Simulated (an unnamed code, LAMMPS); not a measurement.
# Glassy 29TiO2-71Al2O3 (mol %) (137 atoms): from LDA to hybrid functionals, part 3 of 3

What does exact exchange change in glassy 29TiO2-71Al2O3 (mol %) (137 atoms)?

unnamed code; Kohn-Sham DFT, PBE, PAW (set soft_2), plane waves.

The cell: 9 Ti, 44 Al and 84 O. The quench rate of 100 K/ps is orders of magnitude faster than experiment. The starting topology of bonds comes from the classical model. Only the Γ point is sampled, in a cell whose shortest periodic width is 11 Å.

So far. Step 6 (Functional LDA): Forces differ from the reference by 125 meV/Å r.m.s., 12 % of their size; the pressure by -9.6 GPa and the gap by -0.061 eV. Step 7 (Functional PBE0): Forces differ from the reference by 125 meV/Å r.m.s., 12 % of their size; the pressure by -6.0 GPa and the gap by +2.5 eV. It took 10 min and 25 cycles; the reference's time can't be set against it, since the two runs asked for unlike analyses.

## (8) Functional PBEsol

PBEsol restores the gradient expansion of exchange for slowly varying densities and usually gives shorter bonds in solids than PBE.

This step: Kohn-Sham DFT, PBEsol, PAW (set soft_2), plane waves (unnamed code).

File input.yaml:

```yaml
crystal:
  lattice:
    - [11.46846, 0.0, 0.0]
    - [0.0, 11.46846, 0.0]
    - [0.0, 0.0, 11.46846]
  atoms:
    [... the 137 atom lines of step 3 ...]
kpoints:
  mp_grid: { grid: [1, 1, 1] }
hamiltonian:
  xc: pbesol
scf:
  occupations: { method: fermi_dirac, width: 0.025 }
output:
  forces: true
  stress: true
  populations: true
  dos:
    method: { smearing: { sigma: 0.08 } }
    de: 0.1
    projected: { site_lists: { Al: [Al], O: [O], Ti: [Ti] } }
  eigenvalues: true
```

On the command line:

```bash
> dft run input.yaml --threads 4 --pin off --max-ram 8192MiB --backend cpu --events-out ev --progress --plain --runs-dir out
```

Numbers of over 12 decimals in the logs are rounded to 6 here.

Log:

```text
[...]
Crystal: 137 atoms, lattice volume = 1508.396 Å³
Basis set: ecut = 420 eV, 29423 PW (Γ), exchange–correlation on 160×160×160 points (8 copies of the dense FFT grid, shifted against one another)
Bands: 509, of which v1, the nominal top of the filled ones, is band 372 counted from 1 (371 counted from 0)
Symmetry: 1 space group operations
[...]
k-points: 1
[...]
SCF iter   1: F=—  HF=-92629.163053 eV  |F-HF|=—  |Δ(HF+E_count)|=         —  Δρ=1.38e-2  dr2=2.36e0  ethr=1.77e-3  ⟨swp⟩=6.0  Hψ=2213  notcnv=0  defer=39
[...]
SCF iter  11: F=—  HF=-92628.521734 eV  |F-HF|=—  |Δ(HF+E_count)|=   2.44e-7  Δρ=3.88e-6  dr2=2.47e-7  ethr=1.09e-10  ⟨swp⟩=2.0  Hψ=747  notcnv=0  defer=131
SCF iter  12: F=-92628.521734 eV  HF=-92628.521734 eV  |F-HF|=1.86e-9  |Δ(HF+E_count)|=   8.16e-8  Δρ=1.72e-6  dr2=5.33e-8  ethr=1.34e-11  ⟨swp⟩=13.0  Hψ=2843  notcnv=0
SCF 1 converged in 12 iterations: F = -92628.521734 eV  dr2 = 5.33e-8
[...]
SCF converged after 12 iterations
Free energy (F): -92628.521734 eV
[...]
Internal energy: -92628.521734 eV  (E = F + TS)
E sigma→0 (E₀):  -92628.521734 eV
Fermi energy:    7.331661 eV
[...]
Σ components = -92628.521734   (vs F -92628.521734, Δ=0.00e0)
--- Forces (eV/Å), atoms counted from 1 ---
  atom   1  Ti     0.65658760     1.47032868     0.25980744
  atom   2  Ti     0.48060222     1.25038354    -1.78096169
  atom   3  Ti     1.79841113     0.83521649    -0.63924127
  atom   4  Ti     0.68277132     0.30723508     0.06276180
[...]
atom 137  O     -1.12848210     0.43050708    -0.74675329
  max |Σ_I F_I| component: 1.02e-4 eV/Å
--- Stress (GPa, compression-positive) ---
        6.806059       1.107623      -1.394847
        1.107629       9.427506       0.789813
       -1.394855       0.789818       9.013816
  P = ⅓ Tr σ = 8.4158 GPa (84.158 kbar)
--- Band table (eV) ---
[...]
--- Löwdin populations: 137 sites ---
  site symbol       q [e]
     0     Ti     10.5882
     1     Ti     10.6463
     2     Ti     10.5471
[...]
136      O      6.6901
  spilling = 0.007336 (of n_electrons = 744.000000)
```

Wall time 28 s (4 threads of Intel Xeon Platinum 8259CL at 2.50GHz (Skylake/Cascade Lake), shared host); peak memory 2.4 GiB.

Forces differ from the reference by 55 meV/Å r.m.s., 5.2 % of their size; the pressure by -4.3 GPa and the gap by -0.0071 eV.

## (9) A repeat

The input is that of the reference in all keys that bear on the result, so the run is a repeat.

This step: Kohn-Sham DFT, PBE, PAW (set soft_2), plane waves (unnamed code).

input.yaml, the sections that differ from step 8:

```yaml
kpoints:
  mp_grid: { grid: [1, 1, 1], shift: [0.0, 0.0, 0.0] }
hamiltonian:
  xc: pbe
output:
  forces: true
  stress: true
  populations: true
  dos:
    method: { smearing: { sigma: 0.1 } }
    de: 0.1
    projected: { site_lists: { Al: [Al], O: [O], Ti: [Ti] } }
  eigenvalues: true
# crystal, scf: as in step 8
```

Log:

```text
[...]
Crystal: 137 atoms, lattice volume = 1508.396 Å³
Basis set: ecut = 420 eV, 29423 PW (Γ), exchange–correlation on 160×160×160 points (8 copies of the dense FFT grid, shifted against one another)
Bands: 509, of which v1, the nominal top of the filled ones, is band 372 counted from 1 (371 counted from 0)
Symmetry: 1 space group operations
[...]
k-points: 1
[...]
SCF iter   1: F=—  HF=-93982.279947 eV  |F-HF|=—  |Δ(HF+E_count)|=         —  Δρ=3.31e-3  dr2=1.74e-1  ethr=1.77e-3  ⟨swp⟩=6.0  Hψ=2208  notcnv=0  defer=36
[...]
SCF iter  10: F=—  HF=-93982.266766 eV  |F-HF|=—  |Δ(HF+E_count)|=   6.31e-7  Δρ=4.41e-6  dr2=3.30e-7  ethr=1.49e-10  ⟨swp⟩=2.0  Hψ=734  notcnv=0  defer=129
SCF iter  11: F=-93982.266766 eV  HF=-93982.266766 eV  |F-HF|=7.12e-9  |Δ(HF+E_count)|=   1.13e-7  Δρ=1.79e-6  dr2=5.21e-8  ethr=1.34e-11  ⟨swp⟩=13.0  Hψ=2919  notcnv=0
SCF 1 converged in 11 iterations: F = -93982.266766 eV  dr2 = 5.21e-8
[...]
SCF converged after 11 iterations
Free energy (F): -93982.266766 eV
[...]
Internal energy: -93982.266766 eV  (E = F + TS)
E sigma→0 (E₀):  -93982.266766 eV
Fermi energy:    7.468157 eV
[...]
Σ components = -93982.266766   (vs F -93982.266766, Δ=0.00e0)
--- Forces (eV/Å), atoms counted from 1 ---
  atom   1  Ti     0.66554491     1.47899528     0.23597802
  atom   2  Ti     0.45758418     1.28687387    -1.83961653
  atom   3  Ti     1.84883916     0.91981321    -0.59304063
  atom   4  Ti     0.68336123     0.38320552     0.02218378
[...]
atom 137  O     -1.17668969     0.29521445    -0.86405959
  max |Σ_I F_I| component: 1.10e-4 eV/Å
--- Stress (GPa, compression-positive) ---
       11.066343       1.177340      -1.400683
        1.177349      13.712405       0.794024
       -1.400692       0.794030      13.293401
  P = ⅓ Tr σ = 12.6907 GPa (126.907 kbar)
--- Band table (eV) ---
[...]
--- Löwdin populations: 137 sites ---
  site symbol       q [e]
     0     Ti     10.5663
     1     Ti     10.6244
     2     Ti     10.5247
[...]
136      O      6.7072
  spilling = 0.007125 (of n_electrons = 744.000000)
```

The job ended after 31 s (4 threads; peak memory 2.4 GiB).

Forces differ from the reference by 0 meV/Å r.m.s., 0 % of their size.

## (10) All settings compared

Each row is set against the plane-wave reference (Kohn-Sham DFT, PBE, PAW (set soft_2), plane waves; r.m.s. force component 1.05 eV/Å). Energies are set beside the reference only for runs with its functional, potentials and electron count. Times are for 4 threads of Intel Xeon Platinum 8259CL at 2.50GHz (Skylake/Cascade Lake), shared host. The reference's time includes grids, which some other runs skip.

```csv
run,"Δ force, r.m.s. (meV/Å)",share of r.m.s. force (%),Δ energy (meV/atom),Δ pressure (GPa),Δ gap (eV),cycles,time,host memory (GiB)
reference,-,-,-,-,-,11,36 s,2.4
functional HSE06,124,11.8,-,-5.88,1.71,23,9.5 min,6.3
functional r2SCAN (500 eV),81.1,7.70,-,-5.11,0.364,12,81 s,4.8
functional LDA,125,11.9,-,-9.63,-0.0606,13,34 s,2.2
functional PBE0,125,11.9,-,-5.98,2.49,25,10 min,6.3
functional PBEsol,55.3,5.25,-,-4.27,-0.0071,12,28 s,2.4
repeat of the reference,0,0,0,0,0,11,31 s,2.4
```

## (11) What the reference run shows

With the settings judged, the reference run is read for its physics.

Neighbours are counted within 2.38 Å (O-Al), 2.64 Å (O-Ti).

Length of the force by element and coordination:

```csv
element,coordination,atoms,mean length of the force (eV/Å),spread,least,most
Al,all,44,1.78,0.807,0.522,3.87
Al,4,27,1.74,0.768,0.711,3.65
Al,5,15,1.77,0.806,0.522,3.87
Al,6,2,2.52,0.956,1.57,3.48
O,all,84,1.48,0.817,0.192,5.12
O,2,20,1.64,1.11,0.192,5.12
O,3,59,1.43,0.712,0.264,3.38
O,4,5,1.46,0.369,0.901,1.93
Ti,all,9,2.14,0.801,0.784,3.85
Ti,4,3,2.05,0.191,1.82,2.29
Ti,5,6,2.19,0.968,0.784,3.85
```

Löwdin charges by element and coordination (they lack the spilled electrons, 0.039 e an atom on average):

```csv
element,coordination,atoms,mean charge (e),spread,least,most
Al,all,44,1.34,0.0382,1.26,1.42
Al,4,27,1.36,0.0297,1.31,1.42
Al,5,15,1.32,0.0352,1.26,1.38
Al,6,2,1.29,0.0122,1.28,1.30
O,all,84,-0.794,0.0779,-0.897,-0.556
O,2,20,-0.730,0.0966,-0.897,-0.556
O,3,59,-0.813,0.06,-0.878,-0.644
O,4,5,-0.828,0.0182,-0.858,-0.803
Ti,all,9,1.43,0.0291,1.38,1.48
Ti,4,3,1.40,0.0201,1.38,1.42
Ti,5,6,1.44,0.0215,1.41,1.48
```

Density of states as counts of states in windows of 1 eV (from the Fermi level), total and the larger projections:

```csv
from (eV),to (eV),total,O p,Al p,Ti d
-14,-10,0.0,0.0,0.0,0.0
-10,-9,0.5,0.4,0.0,0.0
-9,-8,27.9,21.1,1.8,0.3
-8,-7,46.9,35.7,4.2,1.1
-7,-6,66.9,52.5,7.6,2.5
-6,-5,88.8,72.1,6.6,6.1
-5,-4,97.4,84.9,4.5,4.6
-4,-3,90.6,83.2,2.3,2.6
-3,-2,70.4,66.4,1.2,1.2
-2,-1,14.7,14.0,0.3,0.2
-1,1,0.0,0.0,0.0,0.0
1,2,25.6,3.3,0.5,20.7
2,3,31.4,5.1,1.0,21.5
3,4,25.4,4.8,2.3,13.9
4,5,26.8,4.9,5.9,7.9
```

The curve was stored every 0.100 eV, coarse against its broadening of 0.08 eV, so these counts are rough.

Between -26 and -14 eV lie 168 more states.

The stored curve holds about 672 of the 744 electrons; the rest, give or take the few that broadening carries across the Fermi level, lie in deeper levels below its range.

The levels nearest the highest filled one (over half full), pooled over k-points and spins:

```csv
level less the highest filled one (eV),occupation
-0.624,2
-0.599,2
-0.537,2
-0.441,2
-0.256,2
0,2
2.49,0
2.53,0
2.57,0
2.61,0
2.71,0
2.81,0
```

Electrostatic potential energy in the bc plane at fractional x = 0.397, with atoms of Ti and Al and O within 0.2 Å of it. With pseudopotentials it is smooth inside the atoms' cores, unlike the true potential.

Values in eV, 13 rows by 16 columns, each cell a mean:
```
  8   7  -5  -5   0  10  11   9  -3  -5  -2   9   8   4   3   6
 10  10   7  -1   7   9   0  -9  -5  -3  -7  -2  -2  -6  -6   7
 10   9   9   4   4   3 -10 -21   6   3 -14 -29  -5  -6  -4   8
  9   9  10  10   6   5  10  11  12  11   7   2   8   8   9   9
 -4 -10  11  11  -4 -23   7  12  12  11  10   9  10  12  10   6
  6   7  12  11   3  -9   8  11  10   8   8  11  12  12  10   8
 11  11  11  10   8   5   7   3   1 -19 -16   6  11  11  11  11
 11  11  11  10   9   9  -2 -28  -9 -27 -24  -8  -1   2  -5   4
  9  11  11   9   8  10  11   7   8   2   3 -22 -21 -19 -31 -13
 10  11  11   8 -23 -14   8  10  11  11  11  10   8  -4 -14   0
  7  11  12  11  -3  -7  -6  -1  10  12  12  11  10   9   7   5
 -6   6   8   6   7   0  -7  -3   9  10  -4   3   9   8  -2  -5
 -5   4  -5  -6   0   9   7   8   8   4 -27 -10  10   8  -2  -6
```
Columns run along b (11.5 Å; values clipped at the 3rd and 97th percentile), rows up along c (11.5 Å). Atoms in or near the plane, at fractional coordinates: Ti at (0.89, 0.33), Ti at (0.61, 0.44), Al at (0.58, 0.90), Al at (0.97, 0.07), Al at (0.20, 0.99), O at (0.74, 0.35), O at (0.70, 0.80), O at (0.66, 0.05), O at (0.29, 0.24), O at (0.44, 0.82).

Valence density in the bc plane at fractional x = 0.397, with atoms of Ti and Al and O within 0.2 Å of it. It is the smooth field of the valence electrons, not physical close to the nuclei.

Ten steps, logarithmic in the rise over the least value, from '_' (0.0 e/Å³) to '@' (8.7 e/Å³), each cell a mean:
```
..::::::::......::::::::....____....::--====--::....--==++==--::
........::::::::::::......::::::::......::::::......--==++==::..
______..::--====--::..::--++++++--::....::====--::::::::--::::..
______..::==****==--::--++%%%%##++--..::++##%%##++--......::....
..____..::--++++==--::--++%%@@##++::::--++%%@@%%**--......::::::
..........::::::::::::::--++++==::....::==**####==::::::::::::::
::::::::..........::::::::::::..________::--==--::....::::......
--++++==::..__..--++**++--..______________....................::
++**##**--....::==##%%%%++::____________......__________......::
==++**++--..__::==##%%##++::__________..::::..______________..::
::::--::..____..::==++==--....______..::--::::..______________..
________________....::::::::::::::::==++++--....________________
____________________....--++****==++%%@@@@**--....______........
..__________________..::==##%%%%****%%@@@@##======--::..::::::..
..__________________....--**####++==**####++**%%%%**==++##**==::
....__________....::::..::--====--::..::--==##@@@@##++%%@@@@##--
..__________..--==++++--::......________..--++####++++%%@@@@##--
..__________::==##@@%%++--..______________..::::::::::==**++--::
..__________::==##%%%%++--::......__________________....::::::::
........____..::==++++==::::::::....__________________..::::--::
..::::::::........::::::....::::........::--::....____..::::::::
..::--==--::........::::............::==**##**==::..__..........
..::--==----::....::::::::....____..--++%%@@%%++::......::::....
::::::--::......::::::::::..______..::++##%%##==::..::------::..
```
Columns run along b (11.5 Å), rows up along c (11.5 Å). Atoms in or near the plane, at fractional coordinates: Ti at (0.89, 0.33), Ti at (0.61, 0.44), Al at (0.58, 0.90), Al at (0.97, 0.07), Al at (0.20, 0.99), O at (0.74, 0.35), O at (0.70, 0.80), O at (0.66, 0.05), O at (0.29, 0.24), O at (0.44, 0.82).

Mean Löwdin charges: Al +1.34, O -0.79, Ti +1.43 e (they miss 0.71 % of the electrons, so they add up to more than the cell's charge). The largest share in the top eV of filled states is O p (96 % of the projected weight), and in the lowest eV of empty states Ti d (80 % of the projected weight).

## (12) Structure statistics

Bonds and neighbours are counted at the geometry of the runs.

Density 3.26 g/cm³, 11.01 Å³ an atom.

g(r), total and by pair (bins of 0.2 Å):

```csv
r (Å),total,O-O,O-Al,O-Ti,Al-Al,Al-Ti,Ti-Ti
1.60,0.78,0.00,1.98,0.00,0.00,0.00,0.00
1.80,3.01,0.00,6.22,6.99,0.00,0.00,0.00
2.00,0.65,0.00,1.20,2.26,0.00,0.00,0.00
2.20,0.16,0.00,0.38,0.15,0.00,0.00,0.00
2.40,0.19,0.46,0.06,0.00,0.00,0.00,0.00
2.60,0.82,1.83,0.15,0.12,0.54,0.00,0.00
2.80,1.71,3.56,0.35,0.10,2.04,0.37,0.00
3.00,1.46,2.08,0.61,0.44,3.35,1.37,0.00
3.20,1.04,1.05,0.78,0.40,2.18,1.92,1.43
3.40,0.97,0.53,1.10,0.68,1.45,2.79,2.49
3.60,0.86,0.55,1.24,0.97,0.43,0.82,2.33
3.80,0.82,0.35,1.31,1.25,0.48,0.41,0.00
4.00,0.93,0.58,1.32,1.19,0.47,1.24,0.00
4.20,1.10,0.52,1.60,2.06,0.60,0.93,1.68
4.40,1.04,0.77,1.27,1.64,0.73,0.95,1.52
4.60,1.08,1.14,0.99,1.62,0.79,1.06,2.08
4.80,1.00,1.38,0.67,0.93,1.06,0.93,0.00
5.00,1.00,1.40,0.67,0.48,1.07,1.34,0.58
5.20,0.98,1.44,0.67,0.38,1.04,0.89,0.56
5.40,1.01,1.29,0.74,0.65,1.29,1.09,0.00
5.60,0.96,0.93,0.95,0.77,1.12,1.11,1.41
```

Bonds by pair of elements; cutoffs follow the first minimum of g(r), held within bounds set by covalent radii, and pairs that aren't listed don't count as bonded:

```csv
pair A-B,cutoff (Å),bonds,mean length (Å),spread (Å),shortest (Å),B about A,A about B
O-Al,2.38,195,1.81,0.139,1.6,2.32,4.43
O-Ti,2.64,42,1.88,0.141,1.72,0.5,4.67
```

How many atoms have how many bonded neighbours:

```csv
element,mean,2,3,4,5,6
Al,4.43,0,0,27,15,2
O,2.82,20,59,5,0,0
Ti,4.67,0,0,3,6,0
```

Oxygen atoms by the number of network formers (Si, P, Ge, B, Al, As, Ga) bound to them:

```csv
network formers bound to O,O atoms,per cent
0,2,2.4
1,16,19
2,22,26.2
3,41,48.8
4,3,3.6
```

Network units: each former by its oxygen neighbours and how many of them bridge to another former:

```csv
former,O neighbours,bridging O,atoms
Al,4,3,9
Al,4,4,18
Al,5,4,6
Al,5,5,9
Al,6,5,1
Al,6,6,1
```

Rings of the network by King's shortest-path rule, up to 12 atoms, one path for each pair of neighbours; H, halogens, alkali and alkaline-earth atoms are left out, and the last column divides by all other atoms, bonded or not:

```csv
ring size (atoms),rings,per network atom
4,27,0.197
6,59,0.431
8,110,0.803
10,38,0.277
12,8,0.058
```

First main peaks of g(r), for some of the pairs, lie near 2.8 Å (O-O), 1.8 Å (O-Al), 1.8 Å (O-Ti), 3.0 Å (Al-Al) and 3.3 Å (Al-Ti). Counting bonds as in the table, 61 % of Al atoms have 4, 70 % of O atoms have 3 and 67 % of Ti atoms have 5 bonded neighbours. Counting bonds to Al alone, not to Ti, 26 % of the oxygens join two of these atoms and 19 % one; 49 % join three; 4 % join four; 2 % join none. The commonest Al unit has 4 oxygens, 4 of them shared with other formers (18 of 44 atoms). Rings of 8 atoms are the most common (45 % of those counted); sizes run from 4 to 12, where the search stops.

A closer look about O109, which has 4 bonded neighbours where the commonest count for O is 3: 15 atoms, nearest first, numbered in the order of the input, with positions taken from that point.

```csv
atom,x,y,z,distance (Å),bonds,Löwdin charge (e),Fx,Fy,Fz (eV/Å)
O109,0.00,0.00,0.00,0.00,4,-0.83,1.75,-0.77,0.31
Al13,-1.49,0.77,-0.32,1.71,4,1.34,0.25,1.62,-2.19
Al29,0.46,-0.95,1.50,1.83,4,1.39,1.08,0.24,-0.87
Al18,1.38,1.56,0.03,2.09,5,1.27,-1.07,0.48,-0.68
Ti8,0.05,-0.75,-2.14,2.27,5,1.41,-1.13,-0.74,-1.22
O62,0.67,1.89,1.61,2.57,2,-0.85,1.55,-0.76,-0.38
O111,-1.72,0.10,-1.94,2.60,3,-0.71,-0.04,0.50,0.01
O55,2.67,0.40,0.34,2.72,3,-0.84,-0.36,1.13,0.18
O136,-0.48,-2.28,-1.45,2.74,2,-0.67,0.95,0.56,0.31
O126,-0.92,-0.90,2.50,2.81,4,-0.86,-0.76,-0.89,-1.36
O114,1.74,-0.32,-2.19,2.82,2,-0.70,0.08,0.17,0.18
O110,0.78,2.25,-1.52,2.83,3,-0.80,-0.67,0.46,0.13
O79,-2.70,0.65,0.82,2.89,3,-0.87,-1.51,0.25,0.70
O130,0.36,-2.73,1.13,2.98,3,-0.84,0.62,0.63,-0.03
O128,-1.54,2.55,-0.24,2.99,3,-0.83,-0.10,-0.11,-0.64
```

The column of bonds counts only the pairs O-Al within 2.38 Å, O-Ti within 2.64 Å; other neighbours, such as metal atoms beside each other in a compound, aren't counted, and periodic images can show an atom twice.

## (13) Summary of results

| Item | Value |
| --- | --- |
| free energy per atom | -686.0019 eV/atom |
| pressure | 12.69 GPa |
| r.m.s. force component | 1.054 eV/Å |
| gap (highest filled to lowest empty level) | 2.491 eV |
| wall time of the 7 DFT runs | 23 min |

What this shows: In order of size, the gap is 2.43 eV (LDA), 2.48 eV (PBEsol), 2.49 eV (PBE), 2.85 eV (r2SCAN), 4.20 eV (HSE06) and 4.98 eV (PBE0). Among the changes of functional, dispersion, potentials or spin set against this reference, functional PBE0 moves the forces most, by 125 meV/Å r.m.s. (12 %). The gap changes by +1.71 eV with HSE06.

Filled and empty levels are parted by 2.49 eV (at Γ alone); a semilocal functional tends to put such gaps too low. In a disordered cell it changes from sample to sample, and tail or defect levels can set it. Counting bonds as in the table, 61 % of Al atoms have 4, 70 % of O atoms have 3 and 67 % of Ti atoms have 5 bonded neighbours.

Caveats: The force components of 1.1 eV/Å r.m.s. come partly from thermal motion and partly from the difference between the classical potential and DFT. The classical run held zero pressure, yet DFT finds 13 GPa in this frame, which points to a density or bond lengths far off those of this functional.

[Logs are printed without paths, hosts, clocks, repeated set-up lines and the standing remarks that a program may print on its own settings, such as how far it seeks lower states.]

[Hosts, paths, dates, database ids (printed as entryN), source tags and the programs' standing remarks are cut or masked in the printed files.]
